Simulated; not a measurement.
# Ionisation potential and electron affinity of Ge7H2 (hydrogen-terminated (110) film, 7 layers)

How far do hybrids and GW move each band edge of Ge7H2 (hydrogen-terminated (110) film, 7 layers) on an absolute scale?

Program: an electronic-structure code. Level of theory: density functionals and G0W0, plane waves, PAW, Coulomb interaction cut off across the vacuum. Results are calculated unless marked as measured.

### Step 1. Set-up

The cell holds 18 atoms: 14 Ge and 4 H. Its edges and angles: a = 4.001 Å, b = 5.658 Å, c = 52.200 Å, α = 90.0°, β = 90.0°, γ = 90.0°. It derives from Ge. Vacuum lies along c.

The structure was relaxed with PBEsol (ions only). The runs that relaxed it are not among those shown. The Coulomb interaction is cut off across the vacuum.

### Step 2. PBEsol, 6×4×1 mesh

Levels along a band path, at the cheap level, show where the edges lie and whether the meshes to come will hold them.

This step: DFT, PBEsol, plane waves, PAW; PAW set soft_1.

input.yaml reads:

```yaml
crystal:
  lattice:
    - [4.000810168, 0.0, 0.0]
    - [0.0, 5.658, 0.0]
    - [0.0, 0.0, 52.2]
  atoms:
    - { symbol: Ge, position: [0.0, 0.002935227, 0.3854004687] }
    - { symbol: Ge, position: [0.0, 0.7500073154, 0.423252716] }
    - { symbol: Ge, position: [0.5, 0.4999926846, 0.423252716] }
    - { symbol: Ge, position: [0.5, 0.247064773, 0.3854004687] }
    - { symbol: Ge, position: [0.0, -0.0002189843, 0.4615857768] }
    - { symbol: Ge, position: [0.0, 0.7502259622, 0.5] }
    - { symbol: Ge, position: [0.5, 0.4997740378, 0.5] }
    - { symbol: Ge, position: [0.5, 0.2502189843, 0.4615857768] }
    - { symbol: Ge, position: [0.0, -0.0002189843, 0.5384142232] }
    - { symbol: Ge, position: [0.0, 0.7500073154, 0.576747284] }
    - { symbol: Ge, position: [0.5, 0.4999926846, 0.576747284] }
    - { symbol: Ge, position: [0.5, 0.2502189843, 0.5384142232] }
    - { symbol: Ge, position: [0.0, 0.002935227, 0.6145995313] }
    - { symbol: Ge, position: [0.5, 0.247064773, 0.6145995313] }
    - { symbol: H, position: [0.0, 0.8436491525, 0.3611881682] }
    - { symbol: H, position: [0.5, 0.4063508475, 0.3611881682] }
    - { symbol: H, position: [0.0, 0.8436491525, 0.6388118318] }
    - { symbol: H, position: [0.5, 0.4063508475, 0.6388118318] }
  periodic: [true, true, false]
kpoints:
  mp_grid: { grid: [6, 4, 1] }
  band_path:
    path: [[0, 0, 0], [0.5, 0, 0], [0.5, 0.5, 0], [0, 0.5, 0], [0, 0, 0]]
    npoints: 10
hamiltonian:
  xc: pbesol
  pseudopotentials: { kind: paw, paw: { folder: soft_1 }, xc_functional: pbe }
scf:
  occupations: { method: fermi_dirac, width: 0.02 }
  n_extra_bands: 10
output:
  eigenvalues: true
  write_density: true
  write_potential: true
  elf: true
  volumetric_format: npy
```

Run with:

```bash
$ dft run input.yaml --threads 3 --pin off --max-ram 92160MiB --backend cuda --events-out ev --progress --plain --runs-dir out --devices 1 --max-vram 13GiB
```

Numbers of over 12 decimals in the logs are rounded to 6 here.

What it wrote:

```text
scf.n_extra_bands = 10 over 100 filled bands (N_el = 200.0): the run solves 110 bands
GPUs: using 1 of 1 available (devices: 1).
Engine: dft, x86_64-unknown-linux-gnu
Pseudopotentials: kind: paw
Pseudopotential: Ge, paw, valence charge 14, recommended cutoff 420 eV (normal), soft_1/Ge.paw
Pseudopotential: H, paw, valence charge 1, recommended cutoff 420 eV (normal), soft_1/H.paw
Functional definition: PBEsol
  exchange = pbesol_x
  correlation = pbesol_c
device memory: the entry about to start is reckoned to put 8.8 GiB on a device that reports 57.4 GiB free (of which the cap on the GPU budget leaves the run 13.0 GiB)
GPU FFT provider: cuFFT
GPU libraries: cuBLAS 13.8.2, cuFFT 12.4.0, cuSOLVER 12.3.4
Crystal: 18 atoms, lattice volume = 1181.630 Å³
Basis set: ecut = 420 eV, 23197 PW (Γ)
Bands: 110, of which v1, the nominal top of the filled ones, is band 100 counted from 1 (99 counted from 0)
Symmetry: 8 space group operations
Space group: Pmma (ITA 51), of the structure as read, at distance tolerance 1.1e-4 Å
k-points: 12 of 24
Non-local potential: Ge, projectors of the file, l = 0: 2, l = 1: 2, l = 2: 3, l = 3: 1
Non-local potential: H, projectors of the file, l = 0: 2, l = 1: 1
PAW form: soft (Blöchl's): semilocal exchange-correlation on the pseudo side does not see the compensation charge
PAW frozen core: Ge, regenerated for the run's functional, and the local potential with it (the file was generated under x = pbe(κ = 0.804, μ = 0.219515), c = pbe(β = 0.066725))
PAW one-centre angular grid: Ge, 590 points (default); XC on 64 Gauss nodes
PAW one-centre angular grid: H, 110 points (default); XC on 64 Gauss nodes
Initial density: superposition of atomic densities (neutral atoms: chi_scale 0, normalization atom)
Initial wavefunctions: pseudopotential atomic-orbital guess
GPU buffer pool allocated for 388800 grid points (all kernels)
GPU transforms: local potential and band sums: pruned to the plane-wave sphere, on 27×40×360
Functional: x = pbesol(κ = 0.804, μ = 0.123457), c = pbesol(β = 0.046)
iter 1 solved again at ethr=2.80e-3 eV; its pass at ethr=3.10e-3 eV (dr2=5.61e0 eV) is discarded
SCF iter   1: F=—  HF=-59611.780103 eV  |F-HF|=—  |Δ(HF+E_count)|=         —  Δρ=2.39e-2  dr2=5.57e0  ethr=2.80e-3  ⟨swp⟩=1.0  Hψ=7564  notcnv=0
preconditioner: auto → Resta (q_TF=auto, 2.029 Å⁻¹)  ε∞=1.5  [insulator: Δε(μ)=0.575 eV  Ē_g=20.984 eV  σ=0.020 eV  W_gap=1.00  n_scr=176 (ndim 8)  ℏωp=15.3 eV  f_vac=0.680  D(μ)=0.00/eV (n_scr^D=0)  ε∞_Penn≈1.5  vacuum switching on, ρ_ref=3.2e-2 e/Å³]
SCF iter   2: F=—  HF=-59610.704838 eV  |F-HF|=—  |Δ(HF+E_count)|=    1.08e0  Δρ=1.12e-2  dr2=1.26e0  ethr=2.78e-3  ⟨swp⟩=2.8  Hψ=1690  notcnv=0
SCF iter   3: F=—  HF=-59610.680543 eV  |F-HF|=—  |Δ(HF+E_count)|=   2.43e-2  Δρ=3.14e-3  dr2=2.03e0  ethr=6.28e-4  ⟨swp⟩=3.8  Hψ=2181  notcnv=0  defer=41
SCF iter   4: F=—  HF=-59610.454595 eV  |F-HF|=—  |Δ(HF+E_count)|=   2.26e-1  Δρ=1.32e-3  dr2=5.12e-2  ethr=6.28e-4  ⟨swp⟩=3.9  Hψ=1990  notcnv=0  defer=39
SCF iter   5: F=—  HF=-59610.449133 eV  |F-HF|=—  |Δ(HF+E_count)|=   5.46e-3  Δρ=6.69e-4  dr2=3.80e-3  ethr=2.56e-5  ⟨swp⟩=3.5  Hψ=2093  notcnv=0  defer=42
SCF iter   6: F=—  HF=-59610.449868 eV  |F-HF|=—  |Δ(HF+E_count)|=   7.35e-4  Δρ=2.08e-4  dr2=3.57e-4  ethr=1.90e-6  ⟨swp⟩=3.0  Hψ=1734  notcnv=0  defer=42
SCF iter   7: F=—  HF=-59610.449837 eV  |F-HF|=—  |Δ(HF+E_count)|=   3.14e-5  Δρ=4.83e-5  dr2=2.07e-5  ethr=1.78e-7  ⟨swp⟩=2.9  Hψ=1785  notcnv=0  defer=42
SCF iter   8: F=—  HF=-59610.450248 eV  |F-HF|=—  |Δ(HF+E_count)|=   4.12e-4  Δρ=1.35e-5  dr2=1.83e-6  ethr=1.04e-8  ⟨swp⟩=3.2  Hψ=2714  notcnv=0  defer=42
SCF iter   9: F=—  HF=-59610.450250 eV  |F-HF|=—  |Δ(HF+E_count)|=   2.08e-6  Δρ=4.40e-6  dr2=4.11e-7  ethr=9.17e-10  ⟨swp⟩=2.8  Hψ=2520  notcnv=0  defer=42
SCF iter  10: F=-59610.450250 eV  HF=-59610.450250 eV  |F-HF|=4.32e-8  |Δ(HF+E_count)|=   1.23e-7  Δρ=1.14e-6  dr2=4.65e-8  ethr=5.00e-11  ⟨swp⟩=14.2  Hψ=5176  notcnv=0
SCF 1 converged in 10 iterations: F = -59610.450250 eV  dr2 = 4.65e-8
[...]
device memory: the entry about to start is reckoned to put 7.4 GiB on a device that reports 66.6 GiB free (of which the cap on the GPU budget leaves the run 12.9 GiB)
NSCF: frozen V_eff on 41 k-points
WARN: The output density's exchange-correlation potential varies sharply where the density is thin. Do not read a vacuum level from v_tot or v_xc, or from such a field of the output density. On a cell that repeats whose density bears no net charge and no dipole along the vacuum's axis use v_es (v_loc + v_h of the components); under efield.dipole_correction with no amplitude use v_es + v_field, which holds any externa [...]
SCF converged after 10 iterations
Free energy (F): -59610.450250 eV
Harris-Foulkes:  -59610.450250 eV  (|F-HF|=4.32e-8)
Internal energy: -59610.450250 eV  (E = F + TS)
E sigma→0 (E₀):  -59610.450250 eV
Entropy (-TS):   -0.000000 eV (-0.000 meV/atom)
Fermi energy:    -3.958331 eV
--- Per-component energies (eV) ---
  E_band       = -4618.020725
  E_kinetic    = 1350.815492
  E_local      = -1361738.310878  (includes V_loc(G=0)·N_el)
  E_nonlocal   = 3079.413897
  E_hartree    = 678870.929428
  E_xc         = -1027.264666
  E_vxc        = -953.940172  (∫ρ·V_xc dr)
  E_paw        = -27622.159538  (= ΣΔE_a)
  E_vpaw       = -4097.786984  (= ΣTr[D̂ρ^β])
  E_aug_tail   = -0.003320  (compensation charges beyond the density's cutoff)
  E_ewald      = 647463.278206
  E_core_change = 12.851129  (= ΣΔE_core)
  E_smearing   = -0.000000  (= −TS)
  E_closure    = -0.000000  (closes the sum)
  Σ components = -59610.450250   (vs F -59610.450250, Δ=0.00e0)
--- Band table (eV; the first three rows and the last of 12) ---
  k-point 0: bands = [... 96 lower, -5.0072, -4.6399, -4.5011, -4.1997, -3.3415, -3.3343, -3.0374, -2.8143, ... 6 higher]
  k-point 1: bands = [... 96 lower, -5.1955, -5.0057, -5.0004, -4.9755, -3.3171, -3.2834, -3.1956, -2.8285, ... 6 higher]
  k-point 2: bands = [... 96 lower, -5.6814, -5.6200, -5.6174, -5.5416, -3.7169, -3.5338, -3.0381, -2.7974, ... 6 higher]
  k-point 11: bands = [... 96 lower, -6.1227, -6.1227, -5.7638, -5.7638, -3.2942, -3.2942, -2.0101, -2.0101, ... 6 higher]
```

Wall time 15 s (1 × NVIDIA H100 80GB HBM3 (shared by 6 runs) with 3 threads of AMD EPYC 7R13 (Zen 3), shared host); peak memory 1.6 GiB; 13 s of CPU time.

The column dr2 measures how far the density is from self-consistency, as an energy; F and HF (Harris–Foulkes) agree once it is small.

This step gave:

| Quantity | Value |
| --- | --- |
| filled bands | 100 |
| gap | 0.4828 eV |
| valence top at | Γ |
| conduction bottom at | Y |
| least direct gap | 0.8583 eV |
| cell height | 52.2 Å |
| thickness between outer atoms | 14.49 Å |
| ionisation potential (top face) | 4.200 eV |
| electron affinity (top face) | 3.717 eV |

The gap is indirect, with the least direct gap 0.38 eV higher.

The planar mean of the electrostatic potential energy oscillates, so the rows of the table below give means over windows of 2.03 Å about each position, cut where the curve ends. Its maxima inside the range that stand out by 2 % of the span (Å: eV): -4.9: -4.84, -3.0: -4.61, -1.0: -4.56, 1.0: -4.56, 3.0: -4.61, 4.9: -4.84. Its minima: -5.9: -8.82, -4.1: -8.91, -2.0: -8.89, 0.0: -8.90, 2.0: -8.89, 4.1: -8.91, 5.9: -8.82.

The planar mean of the electrostatic potential energy by height above the sheet's middle; means over each step:

height above the sheet's middle (Å), planar mean of the electrostatic potential energy (eV) and a bar from the least value:
```
   -11.17       0.00 ##############################
    -9.14      -0.04 ##############################
    -7.11      -3.90 ##############
    -5.08      -7.28 
    -3.05      -7.20 
    -1.02      -7.18 
     1.01      -7.18 
     3.04      -7.20 
     5.07      -7.28 
     7.10      -3.90 ##############
     9.13      -0.04 ##############################
    11.16       0.00 ##############################
```

### Step 3. HSE06, 6×4×1 mesh

The screened hybrid is the usual rung above semilocal functionals: a quarter of exact exchange, cut off beyond a few ångström.

This step: DFT, HSE06, plane waves, PAW; PAW set soft_1.

input.yaml, as its differences from that of step 2:

```diff
@@ -28,9 +28,9 @@
   band_path:
-    path: [[0, 0, 0], [0.5, 0, 0], [0.5, 0.5, 0], [0, 0.5, 0], [0, 0, 0]]
-    npoints: 10
+    path: [[0.0, 0.0, 0.0], [0.5, 0.0, 0.0], [0.5, 0.5, 0.0], [0.0, 0.5, 0.0]]
+    npoints: 1
 hamiltonian:
-  xc: pbesol
-  pseudopotentials: { kind: paw, paw: { folder: soft_1 }, xc_functional: pbe }
+  xc: hse06
+  pseudopotentials: { kind: paw, paw: { folder: soft_1 } }
 scf:
-  occupations: { method: fermi_dirac, width: 0.02 }
+  occupations: { method: fixed }
   n_extra_bands: 10
```

What it wrote:

```text
[...]
GPUs: using 1 of 1 available (devices: 1).
[...]
davidson cushion auto → on  (no smearing: the cushion is to keep the highest requested band from converging to the state above it; pin scf.eigensolver.cushion to override)
[...]
GPU FFT provider: cuFFT
GPU libraries: cuBLAS 13.8.2, cuFFT 12.4.0, cuSOLVER 12.3.4
Crystal: 18 atoms, lattice volume = 1181.630 Å³
Basis set: ecut = 420 eV, 23197 PW (Γ)
Bands: 110, of which v1, the nominal top of the filled ones, is band 100 counted from 1 (99 counted from 0)
Symmetry: 8 space group operations
[...]
k-points: 12 of 24
[...]
GPU buffer pool allocated for 388800 grid points (all kernels)
[...]
SCF iter   9: F=-60192.187932 eV  HF=-60192.187942 eV  |F-HF|=9.97e-6  |Δ(HF+E_count)|=   1.06e-5  Δρ=2.40e-5  dr2=1.18e-5  ethr=2.67e-8  ⟨swp⟩=4.8  Hψ=4767  notcnv=0
SCF 1 stopped early in 9 iterations: F = -60192.187932 eV  dr2 = 1.18e-5
[...]
NSCF: frozen V_eff on 4 k-points
[...]
hybrid SCF converged: 2 outer / 12 inner (+9 warm-up), last move |dexx| = 9.47e-6 eV, tail = 3.08e-7 eV
Stability not checked: this state was not tested for a lower state beside it, because the functional holds exact exchange (a hybrid, or Hartree-Fock), whose exchange loop this test does not read (fock_operator; see scf.lower_state_search)
Free energy (F): -60204.839969 eV
Frozen-core exchange: fock
[...]
Internal energy: -60204.839969 eV  (E = F + TS)
E sigma→0 (E₀):  -60204.839969 eV
Fermi energy:    -4.542373 eV
[...]
--- Band table (eV; the first three rows and the last of 12) ---
  k-point 0: bands = [... 96 lower, -5.4000, -4.9870, -4.8652, -4.5424, -3.0630, -2.8653, -2.7382, -2.5126, ... 6 higher]
  k-point 1: bands = [... 96 lower, -5.6163, -5.4011, -5.3874, -5.3565, -3.0083, -2.9307, -2.8310, -2.5172, ... 6 higher]
  k-point 2: bands = [... 96 lower, -6.1454, -6.0777, -6.0724, -5.9974, -3.3552, -3.2112, -2.6734, -2.5059, ... 6 higher]
  k-point 11: bands = [... 96 lower, -6.6194, -6.6194, -6.2269, -6.2269, -2.9361, -2.9361, -1.5869, -1.5869, ... 6 higher]
  the weakly bound empty levels are not read free of the cell's end (exact_exchange)
```

Run time: 4.5 min. Hardware: 1 × NVIDIA H100 80GB HBM3 (shared by 6 runs) with 3 threads; peak memory 3.9 GiB.

Numbers from this step:

* gap: 1.187 eV
* valence top at: Γ
* conduction bottom at: Y
* least direct gap: 1.479 eV
* cell height: 52.2 Å
* thickness between outer atoms: 14.49 Å
* ionisation potential (top face): 4.542 eV
* electron affinity (top face): 3.355 eV
* exact-exchange fraction: 0.25

The gap stands +0.70 eV against PBEsol.

### Step 4. G0W0@PBEsol, 804 bands, 4×4×1 mesh

Now the one-shot GW correction: screening in the RPA, then the self-energy of the levels asked for. This step takes PAW set soft_1 files.

This step: G0W0 on PBEsol, plane waves, PAW; PAW set soft_1.

input.yaml, as its differences from that of step 3:

```diff
@@ -26,17 +26,13 @@
 kpoints:
-  mp_grid: { grid: [6, 4, 1] }
-  band_path:
-    path: [[0.0, 0.0, 0.0], [0.5, 0.0, 0.0], [0.5, 0.5, 0.0], [0.0, 0.5, 0.0]]
-    npoints: 1
+  mp_grid: { grid: [4, 4, 1] }
 hamiltonian:
-  xc: hse06
-  pseudopotentials: { kind: paw, paw: { folder: soft_1 } }
+  xc: pbesol
+  pseudopotentials: { kind: paw, paw: { folder: soft_1 }, xc_functional: pbe }
 scf:
   occupations: { method: fixed }
-  n_extra_bands: 10
-output:
-  eigenvalues: true
-  write_density: true
-  write_potential: true
-  elf: true
-  volumetric_format: npy
+gw:
+  n_empty_bands: 704
+  ecut_chi: 41
+  qp_bands: [v4, c4]
+  qp_kpoints: band_edges
+  screening: { model: contour_deformation }
```

What it wrote:

```text
GPUs: using 1 of 1 available (devices: 1).
[...]
GPU FFT provider: cuFFT
GPU libraries: cuBLAS 13.8.2, cuFFT 12.4.0, cuSOLVER 12.3.4
Crystal: 18 atoms, lattice volume = 1181.630 Å³
Basis set: ecut = 420 eV, 23197 PW (Γ)
Bands: 120, of which v1, the nominal top of the filled ones, is band 100 counted from 1 (99 counted from 0)
Symmetry: 8 space group operations
[...]
k-points: 9 of 16
[...]
0   104     -2.7996    -6.9812    -3.4431   -10.7238  0.7477    -2.4953    -2.5003  root
[...]
8   101     -3.2760   -10.0173    -3.0983   -13.7085  0.7439    -2.6616    -2.6831  root
     8   102     -3.2760   -10.0173    -3.0983   -13.7085  0.7439    -2.6616    -2.6831  root
     8   103     -1.9930    -9.2065    -3.6291   -13.5000  0.7399    -1.2921    -1.3285  root
     8   104     -1.9930    -9.2065    -3.6291   -13.5000  0.7399    -1.2921    -1.3285  root
[key lines of the parts left out:]
SCF converged after 10 iterations
Free energy (F): -59610.196381 eV
Fermi energy:    -4.177746 eV
```

The job ended after 84 s (1 × NVIDIA H100 80GB HBM3 (shared by 6 runs) with 3 threads; peak memory 5 GiB).

Numbers from this step:

| Item | Value |
| --- | --- |
| bands summed | 804 |
| plane waves in the screening matrix | 667 |
| G0W0 gap on the mesh | 1.023 eV |
| k of the valence top | 0, 0, 0 |
| k of the conduction bottom | 0, -0.5, 0 |
| starting gap on the mesh | 0.4748 eV |
| least direct G0W0 gap on the computed points | 1.227 eV |

The gap on the mesh goes from 0.47 eV to 1.02 eV, a correction of +0.55 eV. Between the two edge states, bare exchange in place of the xc potential would open the gap by 4.86 eV, and correlation takes back 4.31 eV.

### Step 5. G0W0@PBEsol, 1842 bands, 4×4×1 mesh

Another rung: the empty bands reach about as high as the screening cutoff, so the two stay in balance.

input.yaml, as its differences from that of step 4:

```diff
@@ -32,5 +32,6 @@
   occupations: { method: fixed }
+  convergence: { dr2_threshold: 1.0e-10 }
 gw:
-  n_empty_bands: 704
-  ecut_chi: 41
+  n_empty_bands: 1742
+  ecut_chi: 75.0
   qp_bands: [v4, c4]
```

What it wrote:

```text
GPUs: using 1 of 1 available (devices: 1).
[...]
GPU FFT provider: cuFFT
GPU libraries: cuBLAS 13.8.2, cuFFT 12.4.0, cuSOLVER 12.3.4
Crystal: 18 atoms, lattice volume = 1181.630 Å³
Basis set: ecut = 420 eV, 23197 PW (Γ)
Bands: 120, of which v1, the nominal top of the filled ones, is band 100 counted from 1 (99 counted from 0)
Symmetry: 8 space group operations
[...]
k-points: 9 of 16
[...]
0   104     -2.7996    -6.9812    -3.5947   -10.7237  0.7464    -2.6506    -2.6517  root
[...]
8   101     -3.2759   -10.0173    -3.3553   -13.7085  0.7411    -2.9341    -2.9400  root
     8   102     -3.2759   -10.0173    -3.3553   -13.7085  0.7411    -2.9341    -2.9400  root
     8   103     -1.9930    -9.2065    -3.8788   -13.5000  0.7372    -1.5651    -1.5782  root
     8   104     -1.9930    -9.2065    -3.8788   -13.5000  0.7372    -1.5651    -1.5782  root
[key lines of the parts left out:]
SCF converged after 13 iterations
Free energy (F): -59610.196381 eV
Fermi energy:    -4.177675 eV
```

Run time: 4 min. Hardware: 1 × NVIDIA H100 80GB HBM3 (shared by 6 runs) with 3 threads; peak memory 12 GiB; 6 min of CPU time.

This step gave:

```
bands summed                                 : 1842
plane waves in the screening matrix          : 1695
G0W0 gap on the mesh                         : 1.122 eV
k of the valence top                         : 0, 0, 0
k of the conduction bottom                   : 0, -0.5, 0
starting gap on the mesh                     : 0.4747 eV
least direct G0W0 gap on the computed points : 1.386 eV
```

Against the run with 4×4×1 mesh, 704 empty bands, screening to 41 eV, PAW set soft_1 files, the gap moves by +0.10 eV.

### Step 6. Edges on one scale

Energies in eV below the vacuum level of the top face. Times are wall times on 1 × NVIDIA H100 80GB HBM3 (shared by 6 runs) with 3 threads of AMD EPYC 7R13 (Zen 3), shared host, good to a factor of about two.

```tsv
level	mesh	ionisation potential	electron affinity	difference	time
PBEsol	6×4×1	4.20	3.72	0.48	15 s
HSE06	6×4×1	4.54	3.36	1.19	4.5 min
G0W0@PBEsol, 804 bands	4×4×1	4.10	3.07	1.02	84 s
G0W0@PBEsol, 1842 bands	4×4×1	4.45	3.33	1.12	4 min
```

### Step 7. Outcome

| Item | Value |
| --- | --- |
| PBEsol | IP 4.20 eV, EA 3.72 eV |
| HSE06 | IP 4.54 eV, EA 3.36 eV |
| G0W0@PBEsol, 1842 bands (short of the band limit) | IP 4.45 eV, EA 3.33 eV |
| estimated G0W0 limit | IP 4.72 eV, EA 3.52 eV |
| known limits | not at the basis limit; coarse mesh for a sheet; no spin-orbit coupling |

From 804 to 1842 bands the ionisation potential grows by +0.35 eV while the gap changes by +0.10 eV. A line in one over the bands estimates limits of 4.72 eV and 3.52 eV. Against PBEsol, G0W0 at that limit moves the valence edge by −0.52 eV and the conduction edge by +0.19 eV. Absolute G0W0 levels, the valence edge above all, usually converge more slowly with bands than the gap, and all values hold for this one mesh. In a film the band edges may be surface states, so its gap need not approach the bulk's. At these cutoffs the gaps of films stand short of the band limit, often by tenths of an eV, while the trend with thickness is less touched. The mesh in the plane is coarse for a sheet; gap and any exciton binding can still move on denser ones. The many-body steps are scalar-relativistic: spin-orbit coupling is not in them.

[Paths, hosts, dates, memory and timing lines, banners, echoed tables and standing remarks are left out of the program output.]

[Logs are printed without paths, hosts, clocks, repeated set-up lines and the standing remarks that a program may print on its own settings, such as how far it seeks lower states.]

[Runs of the session that timed out or met a known fault of the program may be left out.]

[Cells called generated may have been cut or substituted from an entry of the Crystallography Open Database or the Materials Project.]

[Hosts, paths, dates, database ids (printed as entryN), source tags and the programs' standing remarks are cut or masked in the printed files.]
